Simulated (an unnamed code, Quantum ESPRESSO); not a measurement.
**TbMg (Pm-3m): zone-centre phonons**

Wanted: the vibrations of TbMg (Pm-3m) at Γ, by two programs.

Main program and level: Quantum ESPRESSO 7.5; DFT PBEsol, scalar-relativistic, plane waves, PseudoDojo norm-conserving, 4f in core pseudopotentials.

### 1. The structure

Symmetry: Pm-3m, No. 221, cubic system. Conventional cell: a = 3.778 Å, b = 3.778 Å, c = 3.778 Å, α = 90.00°, β = 90.00°, γ = 90.00°. Tb has 8 Mg at 3.27 Å nearest. Nearest to Mg lie 8 Tb at 3.27 Å. Farther neighbours are not listed.

### 2. A first look

Before anything dear is run, a loose run with smearing shows whether this is a metal and how far the cell is from rest.

Contents of probe.in:

```
&CONTROL
  calculation = 'scf'
  prefix      = 'x'
  outdir      = './tmp'
  pseudo_dir  = './pseudo'
  tprnfor     = .true.
  tstress     = .true.
  verbosity   = 'high'
/
&SYSTEM
  ibrav       = 0
  nat         = 2
  ntyp        = 2
  ecutwfc     = 76.0
  input_dft   = 'pbesol'
  occupations = 'smearing'
  smearing    = 'gaussian'
  degauss     = 0.01
/
&ELECTRONS
  conv_thr         = 1.0d-07
  mixing_beta      = 0.7
  electron_maxstep = 100
/
ATOMIC_SPECIES
 Tb    158.9254  Tb.upf
 Mg     24.3050  Mg.upf
CELL_PARAMETERS angstrom
     3.778000000    0.000000000    0.000000000
     0.000000000    3.778000000    0.000000000
     0.000000000    0.000000000    3.778000000
ATOMIC_POSITIONS crystal
 Tb     0.500000000   0.500000000   0.500000000
 Mg     0.000000000   0.000000000   0.000000000
K_POINTS automatic
 6 6 6 0 0 0
```

Started as:

```bash
$ OMP_NUM_THREADS=1 mpirun -n 4 pw.x -nk 4 -in probe.in > probe.out
```

The log of the run:

```text
[banners, grids, parts of the stress and lines that vanish by symmetry left out]
Program PWSCF v.7.5
     IMPORTANT: XC functional enforced from input :
     Exchange-correlation= PBESOL
                           (   1   4  10   8   0   0   0)
[...]
kinetic-energy cutoff     =      76.0000  Ry
     charge density cutoff     =     304.0000  Ry
     scf convergence threshold =      1.0E-07
[...]
Exchange-correlation= PBESOL
                           (   1   4  10   8   0   0   0)
[...]
48 Sym. Ops., with inversion, found
[...]
(     0          1          0      )
                  (     0          0          1      )
[...]
(  0.0000000  1.0000000  0.0000000 )
                  (  0.0000000  0.0000000  1.0000000 )
[...]
(     0         -1          0      )
[...]
(  0.0000000 -1.0000000  0.0000000 )
[...]
(     0          0          1      )
                  (     1          0          0      )
[...]
( -1.0000000  0.0000000  0.0000000 )
                  (  0.0000000  1.0000000  0.0000000 )
[...]
number of k points=    20  Gaussian smearing, width (Ry)=  0.0100
[...]
End of self-consistent calculation
[...]
the Fermi energy is     8.3278 ev
!    total energy              =    -203.72845464 Ry
[...]
convergence has been achieved in   5 iterations
[...]
atom    1 type  1   force =     0.00000000    0.00000000    0.00000000
     atom    2 type  2   force =     0.00000000    0.00000000    0.00000000
[...]
Total force =     0.000000     Total SCF correction =     0.000000
[...]
total   stress  (Ry/bohr**3)                   (kbar)     P=      -15.83
[...]
XML data file, charge density, pseudopotentials, collected wavefunctions

   JOB DONE.
```

Elapsed: 3.6 s, on 4 MPI ranks of Arm Neoverse V1, shared host; 14 s of CPU time.

This step gave:

- volume per atom: 26.96 Å³
- pressure: -1.583 GPa
- gap on the k-mesh: 0 eV

No gap opens on this mesh, so smearing is kept; the start stands at -1.6 GPa.

### 3. Relaxation

Frequencies change by per cents with a per cent of volume, so the structure is first brought to rest at this level of theory.

Contents of relax.in:

```
&CONTROL
  calculation   = 'vc-relax'
  prefix        = 'x'
  outdir        = './tmp'
  pseudo_dir    = './pseudo'
  tprnfor       = .true.
  tstress       = .true.
  forc_conv_thr = 2.0d-05
  etot_conv_thr = 1.0d-07
  nstep         = 40
/
&SYSTEM
  ibrav       = 0
  nat         = 2
  ntyp        = 2
  ecutwfc     = 76.0
  input_dft   = 'pbesol'
  occupations = 'smearing'
  smearing    = 'mv'
  degauss     = 0.02
/
&ELECTRONS
  conv_thr         = 1.0d-11
  mixing_beta      = 0.7
  electron_maxstep = 100
/
&IONS
/
&CELL
  press_conv_thr = 0.1
/
ATOMIC_SPECIES
 Tb    158.9254  Tb.upf
 Mg     24.3050  Mg.upf
CELL_PARAMETERS angstrom
     3.778000000    0.000000000    0.000000000
     0.000000000    3.778000000    0.000000000
     0.000000000    0.000000000    3.778000000
ATOMIC_POSITIONS crystal
 Tb     0.500000000   0.500000000   0.500000000
 Mg     0.000000000   0.000000000   0.000000000
K_POINTS automatic
 8 8 8 0 0 0
```

Started as:

```bash
$ OMP_NUM_THREADS=1 mpirun -n 4 pw.x -nk 4 -in relax.in > relax.out
```

The log of the run:

```text
[banners, grids, parts of the stress and lines that vanish by symmetry left out]
[banner, memory and clock lines left out]
Program PWSCF v.7.5

[...]
Exchange-correlation= PBESOL
                           (   1   4  10   8   0   0   0)
[...]
kinetic-energy cutoff     =      76.0000  Ry
     charge density cutoff     =     304.0000  Ry
     scf convergence threshold =      1.0E-11
[...]
energy convergence thresh.=      1.0E-07
     force convergence thresh. =      2.0E-05
     press convergence thresh. =      1.0E-01
     Exchange-correlation= PBESOL
                           (   1   4  10   8   0   0   0)
[...]
48 Sym. Ops., with inversion, found
[...]
number of k points=    35  Marzari-Vanderbilt smearing, width (Ry)=  0.0200
[...]
End of self-consistent calculation
[...]
the Fermi energy is     8.3509 ev
!    total energy              =    -203.72715610 Ry
[...]
convergence has been achieved in   8 iterations
[...]
atom    1 type  1   force =     0.00000000    0.00000000    0.00000000
     atom    2 type  2   force =     0.00000000    0.00000000    0.00000000
     Total force =     0.000000     Total SCF correction =     0.000000
[...]
total   stress  (Ry/bohr**3)                   (kbar)     P=      -16.01
[...]
number of bfgs steps    =   0
[...]
CELL_PARAMETERS (angstrom)
[...]
ATOMIC_POSITIONS (crystal)
Tb               0.5000000000        0.5000000000        0.5000000000
Mg               0.0000000000        0.0000000000        0.0000000000
[...]
New effective cutoffs (rho, wfc):  305.28   76.39
[...]
End of self-consistent calculation
[...]
the Fermi energy is     8.4353 ev
!    total energy              =    -203.72744153 Ry
[...]
convergence has been achieved in   5 iterations
[...]
atom    1 type  1   force =     0.00000000    0.00000000    0.00000000
     atom    2 type  2   force =     0.00000000    0.00000000    0.00000000
     Total force =     0.000000     Total SCF correction =     0.000000
[...]
total   stress  (Ry/bohr**3)                   (kbar)     P=      -12.31
[...]
number of bfgs steps    =   1
[...]
CELL_PARAMETERS (angstrom)
[...]
ATOMIC_POSITIONS (crystal)
Tb               0.5000000000        0.5000000000        0.5000000000
Mg               0.0000000000        0.0000000000        0.0000000000
[...]
New effective cutoffs (rho, wfc):  307.79   77.02
[...]
End of self-consistent calculation
[...]
the Fermi energy is     8.5635 ev
!    total energy              =    -203.72772594 Ry
[...]
convergence has been achieved in   7 iterations
[...]
atom    1 type  1   force =     0.00000000    0.00000000    0.00000000
     atom    2 type  2   force =     0.00000000    0.00000000    0.00000000
     Total force =     0.000000     Total SCF correction =     0.000000
[...]
total   stress  (Ry/bohr**3)                   (kbar)     P=       -6.61
[...]
number of bfgs steps    =   2
[...]
CELL_PARAMETERS (angstrom)
[...]
ATOMIC_POSITIONS (crystal)
[...]
New effective cutoffs (rho, wfc):  310.69   77.75
[...]
End of self-consistent calculation
[...]
the Fermi energy is     8.7120 ev
!    total energy              =    -203.72783694 Ry
[...]
convergence has been achieved in   7 iterations
[...]
atom    1 type  1   force =     0.00000000    0.00000000    0.00000000
     atom    2 type  2   force =     0.00000000    0.00000000    0.00000000
     Total force =     0.000000     Total SCF correction =     0.000000
[...]
total   stress  (Ry/bohr**3)                   (kbar)     P=        0.11
[...]
number of bfgs steps    =   3
[...]
CELL_PARAMETERS (angstrom)
[...]
ATOMIC_POSITIONS (crystal)
[...]
New effective cutoffs (rho, wfc):  310.64   77.74
[...]
End of self-consistent calculation
[...]
the Fermi energy is     8.7096 ev
!    total energy              =    -203.72783697 Ry
[...]
convergence has been achieved in   5 iterations
[...]
atom    1 type  1   force =     0.00000000    0.00000000    0.00000000
     atom    2 type  2   force =     0.00000000    0.00000000    0.00000000
     Total force =     0.000000     Total SCF correction =     0.000000
[...]
total   stress  (Ry/bohr**3)                   (kbar)     P=       -0.00
[...]
bfgs converged in   5 scf cycles and   4 bfgs steps
[...]
End of BFGS Geometry Optimization
     Final enthalpy           =    -203.7278369702 Ry
     File ./tmp/x.bfgs deleted, as requested
[...]
CELL_PARAMETERS (angstrom)
[...]
ATOMIC_POSITIONS (crystal)
Tb               0.5000000000        0.5000000000        0.5000000000
Mg               0.0000000000        0.0000000000        0.0000000000
[...]
Final scf calculation at the relaxed structure.
[...]
kinetic-energy cutoff     =      76.0000  Ry
     charge density cutoff     =     304.0000  Ry
     scf convergence threshold =      1.0E-13
[...]
press convergence thresh. =      1.0E-01
     Exchange-correlation= PBESOL
                           (   1   4  10   8   0   0   0)
[...]
48 Sym. Ops., with inversion, found
[...]
number of k points=    35  Marzari-Vanderbilt smearing, width (Ry)=  0.0200
[...]
c_bands:  1 eigenvalues not converged
[...]
End of self-consistent calculation
[...]
the Fermi energy is     8.7097 ev
!    total energy              =    -203.72761195 Ry
[...]
convergence has been achieved in   9 iterations
[...]
atom    1 type  1   force =     0.00000000    0.00000000    0.00000000
     atom    2 type  2   force =     0.00000000    0.00000000    0.00000000
     Total force =     0.000000     Total SCF correction =     0.000000
[...]
total   stress  (Ry/bohr**3)                   (kbar)     P=       -1.58
[...]
XML data file, charge density, pseudopotentials, collected wavefunctions
```

Wall time 33 s (4 MPI ranks).

Relaxation path:

| step | energy less that of the first step (eV) | largest force (eV/Å) | pressure (GPa) | volume (Å³) |
| --- | --- | --- | --- | --- |
| 1 | 0.0000 | 0.0000 | -1.60 | 53.92 |
| 2 | -0.0039 | 0.0000 | -1.23 | 53.49 |
| 3 | -0.0078 | 0.0000 | -0.66 | 52.83 |
| 4 | -0.0093 | 0.0000 | 0.01 | 52.09 |
| 5 | -0.0093 | 0.0000 | 0.00 | 52.10 |
| 6 | -0.0062 | 0.0000 | -0.16 | 52.10 |

| conventional cell, symmetrised | before | after | change |
| --- | --- | --- | --- |
| a (Å) | 3.778 | 3.735 | -1.1 % |
| b (Å) | 3.778 | 3.735 | -1.1 % |
| c (Å) | 3.778 | 3.735 | -1.1 % |
| volume (Å³/atom) | 26.96 | 26.05 | -3.4 % |

Final coordinates:

```
CELL_PARAMETERS angstrom
3.73501 0.00000 0.00000
0.00000 3.73501 0.00000
0.00000 0.00000 3.73501
ATOMIC_POSITIONS crystal
Tb 0.50000 0.50000 0.50000
Mg 0.00000 0.00000 0.00000
```

The last row of the table of steps is pw.x's closing run on a basis chosen anew for the final cell, so its energy can jump.

Numbers from this step:

```
volume per atom : 26.05 Å³
pressure        : -0.158 GPa
```

The volume changes by -3.4 % from the cell with which this run began.

### 4. Self-consistent run for the response

Perturbation theory inherits every error of the wavefunctions, so the threshold is set near the limit of the arithmetic. Smearing stays on, as the first look found no gap above 0.3 eV.

Contents of scf.in:

```
&CONTROL
  calculation = 'scf'
  prefix      = 'x'
  outdir      = './tmp'
  pseudo_dir  = './pseudo'
  tprnfor     = .true.
  tstress     = .true.
/
&SYSTEM
  ibrav       = 0
  nat         = 2
  ntyp        = 2
  ecutwfc     = 76.0
  input_dft   = 'pbesol'
  occupations = 'smearing'
  smearing    = 'mv'
  degauss     = 0.02
/
&ELECTRONS
  conv_thr         = 1.0d-12
  mixing_beta      = 0.7
  electron_maxstep = 100
/
ATOMIC_SPECIES
 Tb    158.9254  Tb.upf
 Mg     24.3050  Mg.upf
CELL_PARAMETERS angstrom
     3.735012426    0.000000000    0.000000000
     0.000000000    3.735012426    0.000000000
     0.000000000    0.000000000    3.735012426
ATOMIC_POSITIONS crystal
 Tb     0.500000000   0.500000000   0.500000000
 Mg     0.000000000   0.000000000   0.000000000
K_POINTS automatic
 8 8 8 0 0 0
```

Started as:

```bash
$ OMP_NUM_THREADS=1 mpirun -n 4 pw.x -nk 4 -in scf.in > scf.out
```

The log of the run:

```text
[banners, grids, parts of the stress and lines that vanish by symmetry left out]
[banner, memory and clock lines left out]
Program PWSCF v.7.5

[...]
Exchange-correlation= PBESOL
                           (   1   4  10   8   0   0   0)
[...]
kinetic-energy cutoff     =      76.0000  Ry
     charge density cutoff     =     304.0000  Ry
     scf convergence threshold =      1.0E-12
[...]
Exchange-correlation= PBESOL
                           (   1   4  10   8   0   0   0)
[...]
48 Sym. Ops., with inversion, found
[...]
number of k points=    35  Marzari-Vanderbilt smearing, width (Ry)=  0.0200
[...]
End of self-consistent calculation
[...]
the Fermi energy is     8.7097 ev
!    total energy              =    -203.72761195 Ry
[...]
convergence has been achieved in   9 iterations
[...]
atom    1 type  1   force =     0.00000000    0.00000000    0.00000000
     atom    2 type  2   force =     0.00000000    0.00000000    0.00000000
     Total force =     0.000000     Total SCF correction =     0.000000
[...]
total   stress  (Ry/bohr**3)                   (kbar)     P=       -1.58
[...]
XML data file, charge density, pseudopotentials, collected wavefunctions
```

It took 8 s on 4 MPI ranks.

The cell stands at -0.16 GPa, close enough for phonons.

### 5. Linear response at Γ

At q = 0 one unit cell holds all displacements; symmetry groups them into irreducible representations that are solved one by one. With smeared occupations no response to a homogeneous field can be asked.

Contents of ph.in:

```
phonons
&INPUTPH
  prefix       = 'x'
  outdir       = './tmp'
  fildyn       = 'g.dyn'
  tr2_ph       = 1.0d-18
  alpha_mix(1) = 0.4
  nmix_ph      = 8
/
0.000000000 0.000000000 0.000000000
```

Started as:

```bash
$ OMP_NUM_THREADS=1 mpirun -n 4 ph.x -nk 4 -in ph.in > ph.out
```

The log of the run:

```text
[banners, grids, parts of the stress and lines that vanish by symmetry left out]
[banner, memory and clock lines left out]
Program PHONON v.7.5

     ./tmp/x.save/

     IMPORTANT: XC functional enforced from input :
     Exchange-correlation= PBESOL
                           (   1   4  10   8   0   0   0)
     Any further DFT definition will be discarded
     Please, verify this is what you really want

     G-vector sticks info

     Reading collected, re-writing distributed wavefunctions in ./tmp/

     Number and degeneracy of irreps per q-point
       N         xq(1)         xq(2)         xq(3)   N irreps
       1   0.000000000   0.000000000   0.000000000       2
        3   3

     Calculation of q =    0.0000000   0.0000000   0.0000000

     phonons

     bravais-lattice index     =            0
     lattice parameter (alat)  =       7.0582  a.u.
     unit-cell volume          =     351.6193 (a.u.)^3
     number of atoms/cell      =            2
     number of atomic types    =            2
     kinetic-energy cut-off    =      76.0000  Ry
     charge density cut-off    =     304.0000  Ry
     convergence threshold     =      1.0E-18
     beta                      =       0.4000
     number of iterations used =            8
     Exchange-correlation= PBESOL
                           (   1   4  10   8   0   0   0)

     celldm(1)=    7.05815  celldm(2)=    0.00000  celldm(3)=    0.00000
     celldm(4)=    0.00000  celldm(5)=    0.00000  celldm(6)=    0.00000

     crystal axes: (cart. coord. in units of alat)
               a(1) = (  1.0000  0.0000  0.0000 )
               a(2) = (  0.0000  1.0000  0.0000 )
               a(3) = (  0.0000  0.0000  1.0000 )

     reciprocal axes: (cart. coord. in units 2 pi/alat)
               b(1) = (  1.0000  0.0000  0.0000 )
               b(2) = (  0.0000  1.0000  0.0000 )
               b(3) = (  0.0000  0.0000  1.0000 )

     Atoms inside the unit cell:

     Cartesian axes

     site n.  atom      mass           positions (alat units)
        1  Tb    158.9254   tau(    1) = (    0.50000    0.50000    0.50000  )
        2  Mg     24.3050   tau(    2) = (    0.00000    0.00000    0.00000  )

     Computing dynamical matrix for
                    q = (   0.0000000   0.0000000   0.0000000 )

     49 Sym.Ops. (with q -> -q+G )

     G cutoff =  383.6151  (  31439 G-vectors)     FFT grid: ( 40, 40, 40)

     number of k points=    35  Marzari-Vanderbilt smearing, width (Ry)=  0.0200
                       cart. coord. in units 2pi/alat
        k(    1) = (   0.0000000   0.0000000   0.0000000), wk =   0.0039062
        k(    2) = (   0.0000000   0.0000000   0.1250000), wk =   0.0234375
        k(    3) = (   0.0000000   0.0000000   0.2500000), wk =   0.0234375
        [... further k-points left out ...]

     PseudoPot. # 1 for Tb read from file:
     ./pseudo/Tb.upf
     Pseudo is Norm-conserving + core correction, Zval = 11.0
     Using radial grid of 1792 points,  7 beta functions with:
                l(1) =   0
                l(2) =   0
                l(3) =   1
                l(4) =   1
                l(5) =   2
                l(6) =   2
                l(7) =   3

     PseudoPot. # 2 for Mg read from file:
     ./pseudo/Mg.upf
     Pseudo is Norm-conserving, Zval = 10.0
     Using radial grid of 1510 points,  4 beta functions with:
                l(1) =   0
                l(2) =   0
                l(3) =   1
                l(4) =   1

     Mode symmetry, O_h (m-3m)  point group:

     Atomic displacements:
     There are    2 irreducible representations

     Representation     1      3 modes -  To be done

     Representation     2      3 modes -  To be done

     Alpha used in Ewald sum =   2.8000

     Representation #   1 modes #   1   2   3

     Self-consistent Calculation
      thresh= 1.000E-02 alpha_mix =  0.400 |ddv_scf|^2 =  2.369E-06
      thresh= 1.539E-04 alpha_mix =  0.400 |ddv_scf|^2 =  2.405E-07
      thresh= 4.904E-05 alpha_mix =  0.400 |ddv_scf|^2 =  1.457E-08
      thresh= 1.207E-05 alpha_mix =  0.400 |ddv_scf|^2 =  4.047E-10
      thresh= 2.012E-06 alpha_mix =  0.400 |ddv_scf|^2 =  1.103E-11
      thresh= 3.321E-07 alpha_mix =  0.400 |ddv_scf|^2 =  1.029E-12
      thresh= 1.015E-07 alpha_mix =  0.400 |ddv_scf|^2 =  3.931E-15
      thresh= 6.270E-09 alpha_mix =  0.400 |ddv_scf|^2 =  1.832E-17
      thresh= 4.280E-10 alpha_mix =  0.400 |ddv_scf|^2 =  1.371E-18
      thresh= 1.171E-10 alpha_mix =  0.400 |ddv_scf|^2 =  4.756E-21

     End of self-consistent calculation

     Convergence has been achieved

     Representation #   2 modes #   4   5   6

     Self-consistent Calculation
      thresh= 1.000E-02 alpha_mix =  0.400 |ddv_scf|^2 =  8.486E-07
      thresh= 9.212E-05 alpha_mix =  0.400 |ddv_scf|^2 =  3.235E-08
      thresh= 1.799E-05 alpha_mix =  0.400 |ddv_scf|^2 =  1.478E-09
      thresh= 3.844E-06 alpha_mix =  0.400 |ddv_scf|^2 =  1.982E-11
      thresh= 4.452E-07 alpha_mix =  0.400 |ddv_scf|^2 =  6.040E-13
      thresh= 7.771E-08 alpha_mix =  0.400 |ddv_scf|^2 =  1.127E-13
      thresh= 3.356E-08 alpha_mix =  0.400 |ddv_scf|^2 =  1.562E-15
      thresh= 3.952E-09 alpha_mix =  0.400 |ddv_scf|^2 =  1.035E-17
      thresh= 3.217E-10 alpha_mix =  0.400 |ddv_scf|^2 =  2.497E-18
      thresh= 1.580E-10 alpha_mix =  0.400 |ddv_scf|^2 =  6.018E-21

     End of self-consistent calculation

     Convergence has been achieved

     Number of q in the star =    1
     List of q in the star:
          1   0.000000000   0.000000000   0.000000000

     Diagonalizing the dynamical matrix

     q = (    0.000000000   0.000000000   0.000000000 )

 **************************************************************************
     freq (    1) =       0.573297 [THz] =      19.123118 [cm-1]
     freq (    2) =       0.573297 [THz] =      19.123118 [cm-1]
     freq (    3) =       0.573297 [THz] =      19.123118 [cm-1]
     freq (    4) =       6.887804 [THz] =     229.752423 [cm-1]
     freq (    5) =       6.887804 [THz] =     229.752423 [cm-1]
     freq (    6) =       6.887804 [THz] =     229.752423 [cm-1]
 **************************************************************************

     Mode symmetry, O_h (m-3m)  point group:

     freq (   1-   3) =         19.1  [cm-1]   --> T_1u G_15  G_4- I
     freq (   4-   6) =        229.8  [cm-1]   --> T_1u G_15  G_4- I
```

Wall time 1.9 min (4 MPI ranks).

Numbers from this step:

* largest acoustic frequency at the zone centre before the sum rule: 19.12 cm⁻¹
* highest optical zone-centre mode (no LO-TO term): 229.8 cm⁻¹
* lowest optical zone-centre mode: 229.8 cm⁻¹

Optical modes; normalised displacements of the dynamical-matrix file. The modes at Γ (shares of kinetic energy by element, %):

| mode | frequency (cm⁻¹) | symmetry | Tb % | Mg % |
| --- | --- | --- | --- | --- |
| 1 | 229.8 | T1u | 12 | 88 |
| 2 | 229.8 | T1u | 12 | 88 |
| 3 | 229.8 | T1u | 12 | 88 |

Displacements in mode 3 (229.8 cm⁻¹), the largest set to 1:
```
Tb1  0.00 -0.03 -0.14
Mg2  0.00  0.24  1.00
```

The acoustic modes at Γ come out as far as 19.1 cm⁻¹ from zero, where they should vanish, a sizeable error of basis and grid or of the response kernel of this functional.

(Part 1 of 2 ends here.)

[Host names and launcher messages were left out of these logs when they were recorded.]

[Logs are printed without paths, hosts, clocks, repeated set-up lines and the standing remarks that a program may print on its own settings, such as how far it seeks lower states.]

[Hosts, paths, dates, database ids (printed as entryN), source tags and the programs' standing remarks are cut or masked in the printed files.]
